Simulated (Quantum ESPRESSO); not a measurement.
# TaAgO3 (Pm-3m): modes at Γ and the response to a field, part 2 of 3

Which modes does TaAgO3 (Pm-3m) have at the zone centre?

Quantum ESPRESSO 7.5; DFT LDA, scalar-relativistic, plane waves, PseudoDojo norm-conserving pseudopotentials.

So far. Step 2 (A probe with smearing): A gap of 1.5 eV opens on this mesh, so the crystal is taken as an insulator; the start stands at -15 GPa. Step 4 (Self-consistent run for the response): The cell stands at -0.005 GPa, close enough for phonons. The relaxed cell has a = 3.906 Å (conventional setting).

### 5. Linear response at Γ

At q = 0 one unit cell holds all displacements; symmetry groups them into irreducible representations that are solved one by one. The response to a field gives ε∞ and the Born charges, which polar modes need.

Input file ph.in:

```
phonons
&inputph
   prefix = 'x'
   outdir = './tmp'
   fildyn = 'g.dyn'
   tr2_ph = 1.0d-18
   epsil = .true.
/
0.000000000000 0.000000000000 0.000000000000
```

Run with:

```console
OMP_NUM_THREADS=1 mpirun -n 8 ph.x -nk 8 -in ph.in > ph.out
```

Log:

```text
[banners, grids, parts of the stress and lines that vanish by symmetry left out]
[banner, memory and clock lines left out]
Program PHONON v.7.5

     ./tmp/x.save/

     IMPORTANT: XC functional enforced from input :
     Exchange-correlation= PW
                           (   1   4   0   0   0   0   0)
     Any further DFT definition will be discarded
     Please, verify this is what you really want

     G-vector sticks info

     Reading collected, re-writing distributed wavefunctions in ./tmp/

     Number and degeneracy of irreps per q-point
       N         xq(1)         xq(2)         xq(3)   N irreps
       1   0.000000000   0.000000000   0.000000000       5
        3   3   3   3   3

     Calculation of q =    0.0000000   0.0000000   0.0000000

     phonons

     bravais-lattice index     =            1
     lattice parameter (alat)  =       7.3810  a.u.
     unit-cell volume          =     402.1120 (a.u.)^3
     number of atoms/cell      =            5
     number of atomic types    =            3
     kinetic-energy cut-off    =      95.0000  Ry
     charge density cut-off    =     380.0000  Ry
     convergence threshold     =      1.0E-18
     beta                      =       0.7000
     number of iterations used =            4
     Exchange-correlation= PW
                           (   1   4   0   0   0   0   0)

     celldm(1)=    7.38101  celldm(2)=    0.00000  celldm(3)=    0.00000
     celldm(4)=    0.00000  celldm(5)=    0.00000  celldm(6)=    0.00000

     crystal axes: (cart. coord. in units of alat)
               a(1) = (  1.0000  0.0000  0.0000 )
               a(2) = (  0.0000  1.0000  0.0000 )
               a(3) = (  0.0000  0.0000  1.0000 )

     reciprocal axes: (cart. coord. in units 2 pi/alat)
               b(1) = (  1.0000  0.0000  0.0000 )
               b(2) = (  0.0000  1.0000  0.0000 )
               b(3) = (  0.0000  0.0000  1.0000 )

     Atoms inside the unit cell:

     Cartesian axes

     site n.  atom      mass           positions (alat units)
        1  Ta    180.9479   tau(    1) = (    0.00000    0.00000    0.00000  )
        2  Ag    107.8682   tau(    2) = (    0.50000    0.50000    0.50000  )
        3  O      15.9990   tau(    3) = (    0.00000    0.00000    0.50000  )
        4  O      15.9990   tau(    4) = (    0.00000    0.50000    0.00000  )
        5  O      15.9990   tau(    5) = (    0.50000    0.00000    0.00000  )

     Computing dynamical matrix for
                    q = (   0.0000000   0.0000000   0.0000000 )

     49 Sym.Ops. (with q -> -q+G )

     G cutoff =  524.3910  (  50301 G-vectors)     FFT grid: ( 45, 45, 45)
     number of k points=    35
                       cart. coord. in units 2pi/alat
        k(    1) = (   0.0000000   0.0000000   0.0000000), wk =   0.0039062
        k(    2) = (   0.0000000   0.0000000   0.1250000), wk =   0.0234375
        k(    3) = (   0.0000000   0.0000000   0.2500000), wk =   0.0234375
        [... further k-points left out ...]

     PseudoPot. # 1 for Ta read from file:
     ./pseudo/Ta.upf
     Pseudo is Norm-conserving + core correction, Zval = 13.0

     PseudoPot. # 2 for Ag read from file:
     ./pseudo/Ag.upf
     Pseudo is Norm-conserving + core correction, Zval = 19.0

     PseudoPot. # 3 for O  read from file:
     ./pseudo/O.upf
     Pseudo is Norm-conserving + core correction, Zval =  6.0

     Mode symmetry, O_h (m-3m)  point group:

     Electric field:
     Dielectric constant
     Born effective charges as d Force / d E

     Atomic displacements:
     There are    5 irreducible representations

     Representation     1      3 modes -  To be done

     Representation     2      3 modes -  To be done

     Representation     3      3 modes -  To be done

     Representation     4      3 modes -  To be done

     Representation     5      3 modes -  To be done

     Alpha used in Ewald sum =   2.8000

     Electric Fields Calculation

      iter #   1   av.it.:   9.3
      thresh= 1.000E-02 alpha_mix =  0.700 |ddv_scf|^2 =  2.251E-08

      [... iterations left out ...]
      iter #   9   av.it.:  17.3
      thresh= 1.089E-10 alpha_mix =  0.700 |ddv_scf|^2 =  5.114E-20

     End of electric fields calculation

          Dielectric constant in cartesian axis

          (       6.610613904       0.000000000       0.000000000 )
          (       0.000000000       6.610613904       0.000000000 )
          (       0.000000000       0.000000000       6.610613904 )

          Effective charges (d Force / dE) in cartesian axis without acoustic sum rule applied (asr)

           atom    1  Ta    Mean Z*:        8.82660
      Ex  (        8.82660        0.00000        0.00000 )
      Ey  (        0.00000        8.82660        0.00000 )
      Ez  (        0.00000        0.00000        8.82660 )
           atom    2  Ag    Mean Z*:        1.57220
      Ex  (        1.57220        0.00000        0.00000 )
      Ey  (        0.00000        1.57220        0.00000 )
      Ez  (        0.00000        0.00000        1.57220 )
           atom    3  O     Mean Z*:       -3.46684
      Ex  (       -1.85861        0.00000        0.00000 )
      Ey  (        0.00000       -1.85861        0.00000 )
      Ez  (        0.00000        0.00000       -6.68330 )
           atom    4  O     Mean Z*:       -3.46684
      Ex  (       -1.85861        0.00000        0.00000 )
      Ey  (        0.00000       -6.68330        0.00000 )
      Ez  (        0.00000        0.00000       -1.85861 )
           atom    5  O     Mean Z*:       -3.46684
      Ex  (       -6.68330        0.00000        0.00000 )
      Ey  (        0.00000       -1.85861        0.00000 )
      Ez  (        0.00000        0.00000       -1.85861 )

          Effective charges Sum: Mean:       -0.00173
             -0.00173        0.00000        0.00000
              0.00000       -0.00173        0.00000
              0.00000        0.00000       -0.00173

          Effective charges (d Force / dE) in cartesian axis with asr applied:
           atom    1  Ta    Mean Z*:        8.82695
      E*x (        8.82695        0.00000        0.00000 )
      E*y (        0.00000        8.82695        0.00000 )
      E*z (        0.00000        0.00000        8.82695 )
           atom    2  Ag    Mean Z*:        1.57254
      E*x (        1.57254        0.00000        0.00000 )
      E*y (        0.00000        1.57254        0.00000 )
      E*z (        0.00000        0.00000        1.57254 )
           atom    3  O     Mean Z*:       -3.46650
      E*x (       -1.85827        0.00000        0.00000 )
      E*y (        0.00000       -1.85827        0.00000 )
      E*z (        0.00000        0.00000       -6.68295 )
           atom    4  O     Mean Z*:       -3.46650
      E*x (       -1.85827        0.00000        0.00000 )
      E*y (        0.00000       -6.68295        0.00000 )
      E*z (        0.00000        0.00000       -1.85827 )
           atom    5  O     Mean Z*:       -3.46650
      E*x (       -6.68295        0.00000        0.00000 )
      E*y (        0.00000       -1.85827        0.00000 )
      E*z (        0.00000        0.00000       -1.85827 )

     Representation #   1 modes #   1   2   3

     Self-consistent Calculation

      iter #   1   av.it.:   8.7
      thresh= 1.000E-02 alpha_mix =  0.700 |ddv_scf|^2 =  5.246E-07

      [... iterations left out ...]
      iter #   9   av.it.:  17.9
      thresh= 1.969E-10 alpha_mix =  0.700 |ddv_scf|^2 =  7.208E-20

     End of self-consistent calculation

     Convergence has been achieved

     Representation #   2 modes #   4   5   6

     Self-consistent Calculation

      iter #   1   av.it.:  10.1
      thresh= 1.000E-02 alpha_mix =  0.700 |ddv_scf|^2 =  5.677E-06

      [... iterations left out ...]
      iter #   9   av.it.:  17.4
      thresh= 3.004E-10 alpha_mix =  0.700 |ddv_scf|^2 =  3.050E-19

     End of self-consistent calculation

     Convergence has been achieved

     Representation #   3 modes #   7   8   9

     Self-consistent Calculation

      iter #   1   av.it.:   9.4
      thresh= 1.000E-02 alpha_mix =  0.700 |ddv_scf|^2 =  1.422E-06

      [... iterations left out ...]
      iter #   9   av.it.:  17.1
      thresh= 2.217E-10 alpha_mix =  0.700 |ddv_scf|^2 =  8.201E-20

     End of self-consistent calculation

     Convergence has been achieved

     Representation #   4 modes #  10  11  12

     Self-consistent Calculation

      iter #   1   av.it.:   9.2
      thresh= 1.000E-02 alpha_mix =  0.700 |ddv_scf|^2 =  8.663E-07

      [... iterations left out ...]
      iter #   9   av.it.:  17.9
      thresh= 1.047E-10 alpha_mix =  0.700 |ddv_scf|^2 =  9.398E-20

     End of self-consistent calculation

     Convergence has been achieved

     Representation #   5 modes #  13  14  15

     Self-consistent Calculation

      iter #   1   av.it.:   8.4
      thresh= 1.000E-02 alpha_mix =  0.700 |ddv_scf|^2 =  2.393E-07

      [... iterations left out ...]
      iter #   7   av.it.:  17.5
      thresh= 2.683E-10 alpha_mix =  0.700 |ddv_scf|^2 =  3.893E-20

     End of self-consistent calculation

     Convergence has been achieved

     Number of q in the star =    1
     List of q in the star:
          1   0.000000000   0.000000000   0.000000000

          Dielectric constant in cartesian axis

          (       6.610613904       0.000000000       0.000000000 )
          (       0.000000000       6.610613904       0.000000000 )
          (       0.000000000       0.000000000       6.610613904 )

          Effective charges (d Force / dE) in cartesian axis without acoustic sum rule applied (asr)

           atom    1  Ta    Mean Z*:        8.82660
      Ex  (        8.82660        0.00000        0.00000 )
      Ey  (        0.00000        8.82660        0.00000 )
      Ez  (        0.00000        0.00000        8.82660 )
           atom    2  Ag    Mean Z*:        1.57220
      Ex  (        1.57220        0.00000        0.00000 )
      Ey  (        0.00000        1.57220        0.00000 )
      Ez  (        0.00000        0.00000        1.57220 )
           atom    3  O     Mean Z*:       -3.46684
      Ex  (       -1.85861        0.00000        0.00000 )
      Ey  (        0.00000       -1.85861        0.00000 )
      Ez  (        0.00000        0.00000       -6.68330 )
           atom    4  O     Mean Z*:       -3.46684
      Ex  (       -1.85861        0.00000        0.00000 )
      Ey  (        0.00000       -6.68330        0.00000 )
      Ez  (        0.00000        0.00000       -1.85861 )
           atom    5  O     Mean Z*:       -3.46684
      Ex  (       -6.68330        0.00000        0.00000 )
      Ey  (        0.00000       -1.85861        0.00000 )
      Ez  (        0.00000        0.00000       -1.85861 )

          Effective charges Sum: Mean:       -0.00173
             -0.00173        0.00000        0.00000
              0.00000       -0.00173        0.00000
              0.00000        0.00000       -0.00173

          Effective charges (d Force / dE) in cartesian axis with asr applied:
           atom    1  Ta    Mean Z*:        8.82695
      E*x (        8.82695        0.00000        0.00000 )
      E*y (        0.00000        8.82695        0.00000 )
      E*z (        0.00000        0.00000        8.82695 )
           atom    2  Ag    Mean Z*:        1.57254
      E*x (        1.57254        0.00000        0.00000 )
      E*y (        0.00000        1.57254        0.00000 )
      E*z (        0.00000        0.00000        1.57254 )
           atom    3  O     Mean Z*:       -3.46650
      E*x (       -1.85827        0.00000        0.00000 )
      E*y (        0.00000       -1.85827        0.00000 )
      E*z (        0.00000        0.00000       -6.68295 )
           atom    4  O     Mean Z*:       -3.46650
      E*x (       -1.85827        0.00000        0.00000 )
      E*y (        0.00000       -6.68295        0.00000 )
      E*z (        0.00000        0.00000       -1.85827 )
           atom    5  O     Mean Z*:       -3.46650
      E*x (       -6.68295        0.00000        0.00000 )
      E*y (        0.00000       -1.85827        0.00000 )
      E*z (        0.00000        0.00000       -1.85827 )

     Diagonalizing the dynamical matrix

     q = (    0.000000000   0.000000000   0.000000000 )

 **************************************************************************
     freq (    1) =      -0.066438 [THz] =      -2.216126 [cm-1]
     freq (    2) =      -0.066438 [THz] =      -2.216126 [cm-1]
     freq (    3) =      -0.066438 [THz] =      -2.216126 [cm-1]
     freq (    4) =       0.096273 [THz] =       3.211332 [cm-1]
     freq (    5) =       0.096273 [THz] =       3.211332 [cm-1]
     freq (    6) =       0.096273 [THz] =       3.211332 [cm-1]
     freq (    7) =       1.822514 [THz] =      60.792519 [cm-1]
     freq (    8) =       1.822514 [THz] =      60.792519 [cm-1]
     freq (    9) =       1.822514 [THz] =      60.792519 [cm-1]
     freq (   10) =       2.996841 [THz] =      99.963869 [cm-1]
     freq (   11) =       2.996841 [THz] =      99.963869 [cm-1]
     freq (   12) =       2.996841 [THz] =      99.963869 [cm-1]
     freq (   13) =      17.527331 [THz] =     584.648846 [cm-1]
     freq (   14) =      17.527331 [THz] =     584.648846 [cm-1]
     freq (   15) =      17.527331 [THz] =     584.648846 [cm-1]
 **************************************************************************

     Mode symmetry, O_h (m-3m)  point group:

     freq (   1-   3) =         -2.2  [cm-1]   --> T_1u G_15  G_4- I
     freq (   4-   6) =          3.2  [cm-1]   --> T_1u G_15  G_4- I
     freq (   7-   9) =         60.8  [cm-1]   --> T_1u G_15  G_4- I
     freq (  10-  12) =        100.0  [cm-1]   --> T_2u G_25  G_5-
     freq (  13-  15) =        584.6  [cm-1]   --> T_1u G_15  G_4- I
```

Wall time 14 min (8 MPI ranks of Arm Neoverse V2, shared host).

This step gave:

* miss of the charge sum rule: 0.001720 e
* largest acoustic frequency at the zone centre before the sum rule: -2.22 cm⁻¹
* highest optical zone-centre mode (no LO-TO term): 584.6 cm⁻¹
* lowest optical zone-centre mode: 3.21 cm⁻¹
* mean high-frequency dielectric constant: 6.611
* largest Born charge in size (third of the trace): 8.827 e

Born charge (rows field, columns displacement), before the sum rule (e), principal values of the symmetric part by kind of site:

| atom | atoms with these values | low | middle | high | mean |
| --- | --- | --- | --- | --- | --- |
| Ta1 | 1 | 8.83 | 8.83 | 8.83 | 8.83 |
| Ag2 | 1 | 1.57 | 1.57 | 1.57 | 1.57 |
| O3 | 3 | -6.68 | -1.86 | -1.86 | -3.47 |

In full for Ag2:

```
1.57 0.00 0.00
0.00 1.57 0.00
0.00 0.00 1.57
```

High-frequency dielectric tensor:

```
6.61 0.00 0.00
0.00 6.61 0.00
0.00 0.00 6.61
```

The acoustic modes at Γ come out as far as 2.2 cm⁻¹ from zero, where they should vanish, a small numerical error; the Born charges miss their sum rule by 0.0017 e, which is good.

### 6. Zone-centre analysis

A rigid shift of the crystal must cost nothing, but grids and finite bases break this; the acoustic sum rule is imposed before the matrix is diagonalised again. With Born charges the intensities follow, and the static dielectric tensor.

Input file dynmat.in:

```
&input
   fildyn = 'g.dyn'
   asr = 'simple'
   fileig = 'dynmat.eig'
   lperm = .true.
/
```

Run with:

```console
dynmat.x -in dynmat.in > dynmat.out
```

Log:

```text
[banner, memory and clock lines left out]
Program DYNMAT v.7.5

     Reading Dynamical Matrix from file g.dyn
     ...Force constants read
     ...epsilon and Z* read
     A direction for q was not specified:TO-LO splitting will be absent

     Polarizability (A^3 units)
     multiply by 0.348407 for Clausius-Mossotti correction
        26.604248    0.000000    0.000000
         0.000000   26.604248    0.000000
         0.000000    0.000000   26.604248

     IR activities are in (D/A)^2/amu units

# mode   [cm-1]    [THz]      IR
    1     -0.00   -0.0000    0.0000
    2      0.00    0.0000    0.0000
    3      0.00    0.0000    0.0000
    4      5.41    0.1621   38.6295
    5      5.41    0.1621   38.6295
    6      5.41    0.1621   38.6295
    7     60.83    1.8236    6.6181
    8     60.83    1.8236    6.6181
    9     60.83    1.8236    6.6181
   10    100.16    3.0026    0.0000
   11    100.16    3.0026    0.0000
   12    100.16    3.0026    0.0000
   13    584.62   17.5266   39.5787
   14    584.62   17.5266   39.5787
   15    584.62   17.5266   39.5787

Electronic dielectric permittivity tensor (relative, adimensional)
         6.610614    0.000000    0.000000
         0.000000    6.610614    0.000000
         0.000000    0.000000    6.610614

 ... with zone-center polar mode contributions
        74.779124    0.000000    0.000000
         0.000000   74.779124   -0.000000
         0.000000   -0.000000   74.779124

[end of the log left out, with the tail of the file of modes that dynmat.x writes under the same name]
```

Wall time 0.49 s (1 thread).

Numbers from this step:

```yaml
lowest_optical_zone_centre_mode: 5.41 cm⁻¹
```

Unit eigenvectors of the mass-weighted matrix after the sum rule; no LO-TO term. Modes at Γ, with each element's share of the kinetic energy:

| mode | frequency (cm⁻¹) | symmetry | Ta % | Ag % | O % |
| --- | --- | --- | --- | --- | --- |
| 1 | 0.0 | acoustic | 54 | 32 | 14 |
| 2 | 0.0 | acoustic | 54 | 32 | 14 |
| 3 | 0.0 | acoustic | 54 | 32 | 14 |
| 4 | 5.4 | T1u | 2 | 17 | 81 |
| 5 | 5.4 | T1u | 2 | 17 | 81 |
| 6 | 5.4 | T1u | 2 | 17 | 81 |
| 7 | 60.8 | T1u | 44 | 51 | 6 |
| 8 | 60.8 | T1u | 44 | 51 | 6 |
| 9 | 60.8 | T1u | 44 | 51 | 6 |
| 10 | 100.2 | T2u | 0 | 0 | 100 |
| 11 | 100.2 | T2u | 0 | 0 | 100 |
| 12 | 100.2 | T2u | 0 | 0 | 100 |
| 13 | 584.6 | T1u | 1 | 0 | 99 |
| 14 | 584.6 | T1u | 1 | 0 | 99 |
| 15 | 584.6 | T1u | 1 | 0 | 99 |

Displacements in mode 9 (60.8 cm⁻¹), the largest set to 1:
```
Ta1 -0.02  0.02 -0.72
Ag2  0.03 -0.02  1.00
O3   0.02 -0.01  0.11
O4   0.02  0.00  0.62
O5   0.00 -0.01  0.62
```

Displacements in mode 15 (584.6 cm⁻¹), the largest set to 1:
```
Ta1  0.00  0.00 -0.03
Ag2  0.00  0.00  0.00
O3   0.00  0.00  1.00
O4   0.00  0.00 -0.32
O5   0.00  0.00 -0.32
```

Degenerate modes summed, no LO-TO term. Infrared lines, with heights relative to the strongest:

| position (cm⁻¹) | lines merged | label | IR intensity, relative |
| --- | --- | --- | --- |
| 5 | 3 | T1u | 98 |
| 61 | 3 | T1u | 17 |
| 100 | 3 | T2u | 0.0 |
| 585 | 3 | T1u | 100 |

The rule also moves an optical mode by 2.2 cm⁻¹.

(Part 2 of 3 ends here.)

[Host names and launcher messages were left out of these logs when they were recorded.]

[Logs are printed without paths, hosts, clocks, repeated set-up lines and the standing remarks that a program may print on its own settings, such as how far it seeks lower states.]

[Hosts, paths, dates, database ids (printed as entryN), source tags and the programs' standing remarks are cut or masked in the printed files.]
